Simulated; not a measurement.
# Structural relaxation of Cu(111)/C(111) interface (72 atoms)

How does Cu(111)/C(111) interface (72 atoms) relax, and what do bonds, charges and levels look like afterwards?

Calculated with an electronic-structure code; Kohn-Sham DFT, PBE, PAW (set soft_2), plane waves.

### 1. Starting point

The cell holds 72 atoms: 18 Cu and 54 C. Its edges and angles: a = 6.718 Å, b = 7.618 Å, c = 10.557 Å, α = 90.0°, β = 90.0°, γ = 100.9°. It derives from Cu and C. Fcc Cu(111), 2 repeat layers, 9 surface cells, strained -0.66 and -0.66 %; diamond-structure C(111), 3 layers, 9 cells, +0.67 and +0.67 %; outer planes 2.18 Å apart and 1.67 Å at the second interface of the periodic stack; not relaxed, displaced by a Gaussian of 0.02 Å. Regions: Cu, 18 atoms (18 Cu); C, 54 atoms (54 C).

Before any run, some limits are plain. The host structure and its lattice constant were typed by rule, without a check against the phase diagram.

### 2. Single point at the start

A single point comes first, to see the forces before anything moves.

Contents of input.yaml:

```yaml
crystal:
  lattice:
    - [6.7181, 0.0, 0.0]
    - [-1.43961, 7.48043, 0.0]
    - [0.0, 0.0, 10.55683]
  atoms:
    - { symbol: Cu, position: [0.67432, 0.77999, 0.99993] }
    - { symbol: Cu, position: [0.44531, 0.40971, 0.19695] }
    - { symbol: Cu, position: [0.65819, 0.44474, 0.00103] }
    - { symbol: Cu, position: [0.44365, 0.07353, 0.20149] }
    - { symbol: Cu, position: [0.67106, 0.11181, 0.9971] }
    - { symbol: Cu, position: [0.44464, 0.74207, 0.2019] }
    - { symbol: Cu, position: [0.33574, 0.8885, 0.9977] }
    - { symbol: Cu, position: [0.11561, 0.51766, 0.19564] }
    - { symbol: Cu, position: [0.33324, 0.55858, 0.00138] }
    - { symbol: Cu, position: [0.10512, 0.18329, 0.20229] }
    - { symbol: Cu, position: [0.33885, 0.22555, 0.9973] }
    - { symbol: Cu, position: [0.10736, 0.85396, 0.20296] }
    - { symbol: Cu, position: [0.00283, 0.66232, 0.99852] }
    - { symbol: Cu, position: [0.77897, 0.2934, 0.20306] }
    - { symbol: Cu, position: [0.99784, 0.33193, 0.99921] }
    - { symbol: Cu, position: [0.78033, 0.96329, 0.20081] }
    - { symbol: Cu, position: [0.00074, 0.99843, 0.99673] }
    - { symbol: Cu, position: [0.77907, 0.62885, 0.19745] }
    - { symbol: C, position: [0.66765, 0.4355, 0.45702] }
    - { symbol: C, position: [0.79189, 0.62259, 0.40625] }
    - { symbol: C, position: [0.56776, 0.59028, 0.65072] }
    - { symbol: C, position: [0.67327, 0.43947, 0.60128] }
    - { symbol: C, position: [0.78977, 0.63044, 0.84263] }
    - { symbol: C, position: [0.5648, 0.59098, 0.79322] }
    - { symbol: C, position: [0.67468, 0.77303, 0.45308] }
    - { symbol: C, position: [0.78768, 0.95994, 0.40396] }
    - { symbol: C, position: [0.56609, 0.92246, 0.65028] }
    - { symbol: C, position: [0.67195, 0.76935, 0.60219] }
    - { symbol: C, position: [0.78928, 0.9566, 0.84064] }
    - { symbol: C, position: [0.56276, 0.92131, 0.79519] }
    - { symbol: C, position: [0.34152, 0.55435, 0.45142] }
    - { symbol: C, position: [0.45473, 0.7365, 0.40422] }
    - { symbol: C, position: [0.23231, 0.7009, 0.65058] }
    - { symbol: C, position: [0.34514, 0.54615, 0.60217] }
    - { symbol: C, position: [0.45008, 0.74226, 0.84272] }
    - { symbol: C, position: [0.23089, 0.70121, 0.79388] }
    - { symbol: C, position: [0.00585, 0.32982, 0.45316] }
    - { symbol: C, position: [0.12056, 0.51582, 0.40414] }
    - { symbol: C, position: [0.89381, 0.47561, 0.64902] }
    - { symbol: C, position: [0.00688, 0.32634, 0.60077] }
    - { symbol: C, position: [0.11888, 0.51586, 0.84132] }
    - { symbol: C, position: [0.89641, 0.47853, 0.7917] }
    - { symbol: C, position: [0.6758, 0.1099, 0.4537] }
    - { symbol: C, position: [0.79025, 0.29076, 0.40765] }
    - { symbol: C, position: [0.55965, 0.2555, 0.6473] }
    - { symbol: C, position: [0.67494, 0.11081, 0.60161] }
    - { symbol: C, position: [0.78623, 0.2937, 0.84522] }
    - { symbol: C, position: [0.56525, 0.26125, 0.79067] }
    - { symbol: C, position: [0.34879, 0.88554, 0.45317] }
    - { symbol: C, position: [0.45448, 0.06958, 0.40643] }
    - { symbol: C, position: [0.23609, 0.03203, 0.64816] }
    - { symbol: C, position: [0.33877, 0.88531, 0.5987] }
    - { symbol: C, position: [0.4534, 0.06631, 0.84042] }
    - { symbol: C, position: [0.23326, 0.02932, 0.79136] }
    - { symbol: C, position: [0.00707, 0.66227, 0.45445] }
    - { symbol: C, position: [0.11724, 0.84399, 0.40298] }
    - { symbol: C, position: [0.8989, 0.80999, 0.64778] }
    - { symbol: C, position: [0.01085, 0.66398, 0.59827] }
    - { symbol: C, position: [0.12249, 0.85129, 0.83794] }
    - { symbol: C, position: [0.8984, 0.8106, 0.7969] }
    - { symbol: C, position: [0.34494, 0.21706, 0.45483] }
    - { symbol: C, position: [0.45754, 0.40209, 0.40581] }
    - { symbol: C, position: [0.22756, 0.36951, 0.64492] }
    - { symbol: C, position: [0.34052, 0.21657, 0.59819] }
    - { symbol: C, position: [0.45414, 0.40179, 0.83776] }
    - { symbol: C, position: [0.23259, 0.36579, 0.78828] }
    - { symbol: C, position: [0.01046, 0.99648, 0.45424] }
    - { symbol: C, position: [0.11992, 0.1819, 0.40525] }
    - { symbol: C, position: [0.90249, 0.14511, 0.64854] }
    - { symbol: C, position: [0.01444, 0.99664, 0.5973] }
    - { symbol: C, position: [0.12203, 0.18113, 0.84461] }
    - { symbol: C, position: [0.8976, 0.13881, 0.79064] }
kpoints:
  mp_grid: { grid: [2, 2, 1] }
hamiltonian:
  xc: pbe
scf:
  occupations: { method: fermi_dirac, width: 0.05 }
output:
  forces: true
```

On the command line:

```sh
$ dft run input.yaml --threads 4 --pin off --max-ram 15872MiB --backend cpu --events-out ev --progress --plain --runs-dir out
```

Numbers of over 12 decimals in the logs are rounded to 6 here.

What it wrote:

```text
Engine: dft, aarch64-unknown-linux-gnu
Pseudopotentials: kind: paw
Pseudopotential: Cu, paw, valence charge 19, recommended cutoff 420 eV (normal), Cu.paw
Pseudopotential: C, paw, valence charge 4, recommended cutoff 420 eV (normal), C.paw
[... 5 lines on functional and potentials left out ...]
Crystal: 72 atoms, lattice volume = 530.526 Å³
Basis set: ecut = 420 eV, 10357 PW (Γ), exchange–correlation on 90×108×144 points (8 copies of the dense FFT grid, shifted against one another)
Bands: 351, of which v1, the nominal top of the filled ones, is band 279 counted from 1 (278 counted from 0)
Symmetry: 1 space group operations
Space group: P1 (ITA 1), of the structure as read, at distance tolerance 8.1e-5 Å
k-points: 4
[... 5 lines on functional and potentials left out ...]
Initial density: superposition of atomic densities (neutral atoms: chi_scale 0, normalization atom), corrected by the library's trained network
Initial wavefunctions: pseudopotential atomic-orbital guess
Functional: x = pbe(κ = 0.804, μ = 0.219515), c = pbe(β = 0.066725)
SCF iter   1: F=—  HF=-132769.681980 eV  |F-HF|=—  |Δ(HF+E_count)|=         —  Δρ=1.61e-2  dr2=5.71e0  ethr=1.77e-3  ⟨swp⟩=5.8  Hψ=5360  notcnv=0  defer=98
preconditioner: auto → Kerker (q_TF=auto, 2.751 Å⁻¹)  [metal: Δε(μ)=0.131 eV  Ē_g=12.300 eV  σ=0.050 eV  W_gap=0.46  n_scr=178 (ndim 8)  ℏωp=32.8 eV  f_vac=0.000  D(μ)=11.48/eV (n_scr^D=66)]
SCF iter   2: F=—  HF=-132769.425923 eV  |F-HF|=—  |Δ(HF+E_count)|=   2.56e-1  Δρ=7.63e-3  dr2=3.03e0  ethr=1.02e-3  ⟨swp⟩=2.0  Hψ=1660  notcnv=0  defer=164
SCF iter   3: F=—  HF=-132769.213989 eV  |F-HF|=—  |Δ(HF+E_count)|=   2.12e-1  Δρ=7.19e-3  dr2=1.22e0  ethr=5.42e-4  ⟨swp⟩=2.0  Hψ=1223  notcnv=0  defer=205
SCF iter   4: F=—  HF=-132769.114557 eV  |F-HF|=—  |Δ(HF+E_count)|=   9.94e-2  Δρ=2.44e-3  dr2=1.76e-1  ethr=2.19e-4  ⟨swp⟩=2.0  Hψ=1346  notcnv=0  defer=225
SCF iter   5: F=—  HF=-132769.092207 eV  |F-HF|=—  |Δ(HF+E_count)|=   2.23e-2  Δρ=8.25e-4  dr2=1.94e-2  ethr=3.16e-5  ⟨swp⟩=1.8  Hψ=1539  notcnv=0  defer=226
SCF iter   6: F=—  HF=-132769.090133 eV  |F-HF|=—  |Δ(HF+E_count)|=   2.07e-3  Δρ=8.63e-4  dr2=6.15e-3  ethr=3.48e-6  ⟨swp⟩=2.0  Hψ=1786  notcnv=0  defer=226
SCF iter   7: F=—  HF=-132769.089411 eV  |F-HF|=—  |Δ(HF+E_count)|=   7.22e-4  Δρ=5.68e-4  dr2=2.21e-3  ethr=1.10e-6  ⟨swp⟩=2.0  Hψ=1991  notcnv=0  defer=226
SCF iter   8: F=—  HF=-132769.088996 eV  |F-HF|=—  |Δ(HF+E_count)|=   4.15e-4  Δρ=9.91e-5  dr2=1.55e-4  ethr=3.97e-7  ⟨swp⟩=2.0  Hψ=1741  notcnv=0  defer=226
SCF iter   9: F=—  HF=-132769.088933 eV  |F-HF|=—  |Δ(HF+E_count)|=   6.27e-5  Δρ=4.25e-5  dr2=2.89e-5  ethr=2.78e-8  ⟨swp⟩=2.0  Hψ=1872  notcnv=0  defer=226
SCF iter  10: F=—  HF=-132769.089131 eV  |F-HF|=—  |Δ(HF+E_count)|=   1.98e-4  Δρ=3.06e-5  dr2=7.02e-6  ethr=5.18e-9  ⟨swp⟩=2.0  Hψ=1967  notcnv=0  defer=226
SCF iter  11: F=—  HF=-132769.089131 eV  |F-HF|=—  |Δ(HF+E_count)|=   6.27e-7  Δρ=2.15e-5  dr2=3.43e-6  ethr=1.26e-9  ⟨swp⟩=2.0  Hψ=2290  notcnv=0  defer=226
SCF iter  12: F=—  HF=-132769.089130 eV  |F-HF|=—  |Δ(HF+E_count)|=   2.67e-7  Δρ=1.01e-5  dr2=1.23e-6  ethr=6.14e-10  ⟨swp⟩=2.0  Hψ=2276  notcnv=0  defer=226
SCF iter  13: F=—  HF=-132769.089130 eV  |F-HF|=—  |Δ(HF+E_count)|=   9.24e-8  Δρ=6.21e-6  dr2=5.86e-7  ethr=2.20e-10  ⟨swp⟩=2.0  Hψ=2275  notcnv=0  defer=226
SCF iter  14: F=—  HF=-132769.089130 eV  |F-HF|=—  |Δ(HF+E_count)|=   3.64e-8  Δρ=2.52e-6  dr2=1.67e-7  ethr=1.05e-10  ⟨swp⟩=2.0  Hψ=1215  notcnv=0  defer=226
SCF iter  15: F=-132769.089130 eV  HF=-132769.089130 eV  |F-HF|=2.57e-8  |Δ(HF+E_count)|=   1.57e-8  Δρ=1.21e-6  dr2=2.63e-8  ethr=1.79e-11  ⟨swp⟩=3.0  Hψ=3492  notcnv=0
SCF 1 converged in 15 iterations: F = -132769.089130 eV  dr2 = 2.63e-8
  greatest PAW one-centre occupation: 1.000 electrons in one spin orbital (limit 2), on the Cu atom at site 0 (counted from 0), in its partial waves of l = 0
SCF converged after 15 iterations
Free energy (F): -132769.089130 eV
Harris-Foulkes:  -132769.089130 eV  (|F-HF|=2.57e-8)
Internal energy: -132768.980743 eV  (E = F + TS)
E sigma→0 (E₀):  -132769.034937 eV
Entropy (-TS):   -0.108387 eV (-1.505 meV/atom)
Fermi energy:    14.574152 eV
--- Per-component energies (eV) ---
  E_band       = -6102.619189
  E_kinetic    = 10319.146659
  E_local      = -127425.316833  (includes V_loc(G=0)·N_el)
  E_nonlocal   = 8479.058876
  E_hartree    = 58176.795301
  E_xc         = -4224.436759
  E_vxc        = -5322.356763  (∫ρ·V_xc dr)
  E_paw        = -35295.889263  (= ΣΔE_a)
  E_vpaw       = -8506.781390  (= ΣTr[D̂ρ^β])
  E_aug_tail   = 0.005919  (compensation charges beyond the density's cutoff)
  E_ewald      = -42798.344642
  E_smearing   = -0.108387  (= −TS)
  E_closure    = -0.000000  (closes the sum)
  Σ components = -132769.089130   (vs F -132769.089130, Δ=0.00e0)
--- Forces (eV/Å), atoms counted from 1 ---
  atom   1  Cu    -0.23195847    -0.13272979     1.40926025
  atom   2  Cu     0.05623585    -0.22913627     1.05046258
  atom   3  Cu     0.39175356     0.05517277     1.12161479
  atom   4  Cu    -0.01014989     0.09421773     0.58657001
  atom   5  Cu    -0.18021861     0.04060364     1.48102213
  atom   6  Cu     0.03597107     0.06437891     0.58473436
  atom   7  Cu    -0.07442784     0.11615130     1.55902934
  atom   8  Cu    -0.20736175     0.03771371     1.07979022
  atom   9  Cu     0.04420604    -0.05644400     0.99331294
  atom  10  Cu     0.36114742     0.16734906     0.60778356
  atom  11  Cu    -0.30196937    -0.18151130     1.34121725
  atom  12  Cu     0.20347771    -0.17841535     0.48888512
  atom  13  Cu    -0.12291330     0.07332844     1.39083676
  atom  14  Cu    -0.16555476     0.21283987     0.61047774
[...]
atom  71  C      0.01551623    -0.30221360    -2.49992625
  atom  72  C      0.18537671     1.41643032     2.35256194
  max |Σ_I F_I| component: 7.69e-4 eV/Å
```

Wall time 26 s (4 threads of Arm Neoverse V2, shared host); peak memory 3.4 GiB; 98 s of CPU time.

The column dr2 measures how far the density is from self-consistency, as an energy; F and HF (Harris–Foulkes) agree once it is small.

The run gave:

- free energy: -132769.0891 eV
- free energy per atom: -1844.0151 eV/atom
- SCF cycles: 15
- r.m.s. force component: 1.102 eV/Å
- longest force: 4.374 eV/Å
- Fermi energy: 14.57 eV

The r.m.s. force component of 1.1 eV/Å sets the starting point.

Length of the force by element:

```csv
element,coordination,atoms,mean length of the force (eV/Å),spread,least,most
C,all,54,1.97,0.741,0.647,4.37
Cu,all,18,1.08,0.348,0.559,1.60
```

### 3. Relaxation

With the cell held, the atoms are moved downhill towards a nearby minimum.

input.yaml: that of step 2 with these lines changed.

```diff
@@ -15 +15,4 @@
   forces: true
+relax:
+  f_tol: 0.05
+  max_steps: 120
```

What it wrote:

```text
[...]
Crystal: 72 atoms, lattice volume = 530.526 Å³
Basis set: ecut = 420 eV, 10357 PW (Γ), exchange–correlation on 90×108×144 points (8 copies of the dense FFT grid, shifted against one another)
Bands: 351, of which v1, the nominal top of the filled ones, is band 279 counted from 1 (278 counted from 0)
Symmetry: 1 space group operations
[...]
k-points: 4
[...]
SCF iter   1: F=—  HF=-132769.681980 eV  |F-HF|=—  |Δ(HF+E_count)|=         —  Δρ=1.61e-2  dr2=5.71e0  ethr=1.77e-3  ⟨swp⟩=5.8  Hψ=5360  notcnv=0  defer=98
[...]
SCF iter   9: F=-132769.089112 eV  HF=-132769.089137 eV  |F-HF|=2.45e-5  |Δ(HF+E_count)|=   3.01e-5  Δρ=4.21e-5  dr2=2.85e-5  ethr=1.12e-8  ⟨swp⟩=2.5  Hψ=4406  notcnv=0
SCF 1 converged in 9 iterations: F = -132769.089112 eV  dr2 = 2.85e-5
[...]
relax step   1: F+E_penalty+E_count = -132769.08911234 eV  Δ(F+E_penalty+E_count) = +0.000e0 eV  max|allowed force component| = 3.378e0 eV/Å  Δτ_max = 0.0000 Å  (9 SCF iters, dr2 threshold 6.25e-5 eV, accepted)
[...]
relax step   2: F+E_penalty+E_count = -132772.21262911 eV  Δ(F+E_penalty+E_count) = -3.124e0 eV  max|allowed force component| = 1.843e0 eV/Å  Δτ_max = 0.0976 Å  (6 SCF iters, dr2 threshold 1.00e-4 eV, accepted)
[...]
relax step   3: F+E_penalty+E_count = -132774.04363425 eV  Δ(F+E_penalty+E_count) = -1.831e0 eV  max|allowed force component| = 4.102e-1 eV/Å  Δτ_max = 0.2000 Å  (7 SCF iters, dr2 threshold 1.00e-4 eV, accepted)
relax step   4: F+E_penalty+E_count = -132774.55962205 eV  Δ(F+E_penalty+E_count) = -5.160e-1 eV  max|allowed force component| = 3.944e-1 eV/Å  Δτ_max = 0.2000 Å  (8 SCF iters, dr2 threshold 1.05e-5 eV, accepted)
relax step   5: F+E_penalty+E_count = -132774.99237837 eV  Δ(F+E_penalty+E_count) = -4.328e-1 eV  max|allowed force component| = 2.541e-1 eV/Å  Δτ_max = 0.1951 Å  (7 SCF iters, dr2 threshold 9.72e-6 eV, accepted)
relax step   6: F+E_penalty+E_count = -132775.12622881 eV  Δ(F+E_penalty+E_count) = -1.339e-1 eV  max|allowed force component| = 7.348e-2 eV/Å  Δτ_max = 0.1604 Å  (7 SCF iters, dr2 threshold 2.68e-5 eV, accepted)
relax step   7: F+E_penalty+E_count = -132775.15286648 eV  Δ(F+E_penalty+E_count) = -2.664e-2 eV  max|allowed force component| = 2.339e-2 eV/Å  Δτ_max = 0.0965 Å  (9 SCF iters, accepted)
relax step   8: F+E_penalty+E_count = -132775.15617384 eV  Δ(F+E_penalty+E_count) = -3.307e-3 eV  max|allowed force component| = 8.640e-2 eV/Å  Δτ_max = 0.1134 Å  (9 SCF iters, accepted)
[...]
relax step   9: F+E_penalty+E_count = -132775.16030155 eV  Δ(F+E_penalty+E_count) = -4.128e-3 eV  max|allowed force component| = 4.375e-2 eV/Å  Δτ_max = 0.0304 Å  (8 SCF iters, accepted)
SCF converged after 8 iterations
Free energy (F): -132775.160302 eV
[...]
Internal energy: -132775.159468 eV  (E = F + TS)
E sigma→0 (E₀):  -132775.159885 eV
Entropy (-TS):   -0.000834 eV (-0.012 meV/atom)
Fermi energy:    14.773831 eV
[...]
--- Forces (eV/Å), atoms counted from 1 ---
  atom   1  Cu     0.00471112    -0.00275541    -0.04209224
  atom   2  Cu    -0.00534349    -0.00088967     0.01142856
  atom   3  Cu     0.00340929    -0.00377056    -0.04053534
  atom   4  Cu    -0.00493929    -0.00304009     0.01537464
  atom   5  Cu     0.00356408    -0.00377645    -0.04233546
  atom   6  Cu    -0.00369967    -0.00296395     0.01354046
  atom   7  Cu     0.00300713    -0.00396616    -0.04373835
  atom   8  Cu    -0.00346648    -0.00267993     0.01102715
  atom   9  Cu     0.00209025    -0.00477230    -0.04052174
  atom  10  Cu    -0.00785101    -0.00346189     0.01570663
  atom  11  Cu     0.00510455    -0.00209916    -0.04258385
  atom  12  Cu    -0.00563314    -0.00081174     0.01764945
  atom  13  Cu     0.00347343    -0.00398891    -0.04256240
  atom  14  Cu    -0.00243920    -0.00500645     0.01414700
[...]
atom  71  C     -0.00156795     0.00962764     0.00358598
  atom  72  C      0.00896822    -0.00287846     0.03330478
  max |Σ_I F_I| component: 5.07e-4 eV/Å
--- Relaxed structure (9 steps of the walk, 9 accepted, 0 SCFs on fresh bases) ---
  F+E_penalty+E_count = -132775.16030155 eV   max|allowed force component| = 4.375e-2 eV/Å
  atoms:
    - { symbol: Cu, position: [0.581914, 0.820892, 1.019245] }
    - { symbol: Cu, position: [0.377671, 0.453330, 0.216244] }
    - { symbol: Cu, position: [0.581902, 0.487578, 0.019219] }
    - { symbol: Cu, position: [0.377713, 0.120024, 0.216204] }
[...]
- { symbol: C, position: [0.925245, 0.129647, 0.795124] }
```

Run time: 2.8 min. Hardware: 4 threads; peak memory 3.5 GiB; 11 min of CPU time.

Step by step:

```csv
step,energy less that of the first step (eV),largest force component (eV/Å)
1,0.0000,3.3777
2,-3.1235,1.8430
3,-4.9545,0.4102
4,-5.4705,0.3944
5,-5.9033,0.2541
6,-6.0371,0.0735
7,-6.0638,0.0234
8,-6.0671,0.0864
9,-6.0712,0.0437
```

The atoms that moved most (Å):

```csv
atom,dx,dy,dz,length
Cu13,-0.657,0.355,0.219,0.778
Cu1,-0.680,0.306,0.204,0.773
Cu5,-0.660,0.318,0.234,0.769
Cu11,-0.664,0.298,0.232,0.763
Cu7,-0.648,0.326,0.227,0.760
Cu17,-0.638,0.334,0.237,0.759
Cu15,-0.619,0.333,0.212,0.734
Cu9,-0.626,0.300,0.188,0.720
```

The relaxation changed the energy by -84.3 meV/atom, and atoms moved by 0.41 Å r.m.s., 0.78 Å at most.

### 4. Structure statistics after relaxation

Density 5.61 g/cm³, 7.368 Å³ an atom.

Pair distribution functions g(r), in bins of 0.1 Å:

```csv
r (Å),total,C-C,C-Cu,Cu-Cu
1.45,0.00,0.00,0.00,0.00
1.55,5.67,10.10,0.00,0.00
1.65,1.11,1.97,0.00,0.00
1.75,0.00,0.00,0.00,0.00
1.85,0.00,0.00,0.00,0.00
1.95,0.00,0.00,0.00,0.00
2.05,0.00,0.00,0.00,0.00
2.15,0.65,0.00,1.73,0.00
2.25,0.00,0.00,0.00,0.00
2.35,0.00,0.00,0.00,0.00
2.45,0.72,0.00,1.29,3.83
2.55,9.11,12.20,1.18,29.10
2.65,0.00,0.00,0.00,0.00
2.75,0.38,0.00,1.02,0.00
2.85,0.00,0.00,0.00,0.00
2.95,2.52,4.48,0.00,0.00
3.05,2.24,3.42,0.85,0.00
3.15,0.30,0.00,0.80,0.00
3.25,0.28,0.00,0.75,0.00
3.35,0.27,0.00,0.71,0.00
3.45,0.00,0.00,0.00,0.00
3.55,1.16,1.22,0.63,3.78
3.65,0.78,1.19,0.00,1.74
3.75,0.62,0.00,1.66,0.00
3.85,0.96,1.72,0.00,0.00
3.95,1.72,2.39,1.00,0.00
4.05,0.63,0.48,0.95,0.00
4.15,0.17,0.00,0.46,0.00
4.25,0.16,0.00,0.43,0.00
4.35,2.76,3.54,0.42,9.86
4.45,2.39,2.93,1.18,4.74
4.55,0.56,0.00,1.49,0.00
4.65,2.10,2.78,1.45,0.00
4.75,0.59,0.58,0.70,0.00
4.85,0.18,0.00,0.49,0.00
4.95,0.66,0.00,1.75,0.00
5.05,2.00,1.92,1.53,5.46
5.15,0.50,0.50,0.59,0.00
5.25,0.68,0.65,0.84,0.00
5.35,2.01,3.04,0.82,0.00
5.45,0.45,0.18,0.92,0.00
5.55,0.53,0.00,1.40,0.00
5.65,1.83,2.27,0.98,2.95
5.75,0.89,0.64,1.18,1.41
```

(Continued in part 2 of 2.)

[Logs are printed without paths, hosts, clocks, repeated set-up lines and the standing remarks that a program may print on its own settings, such as how far it seeks lower states.]

[Hosts, paths, dates, database ids (printed as entryN), source tags and the programs' standing remarks are cut or masked in the printed files.]
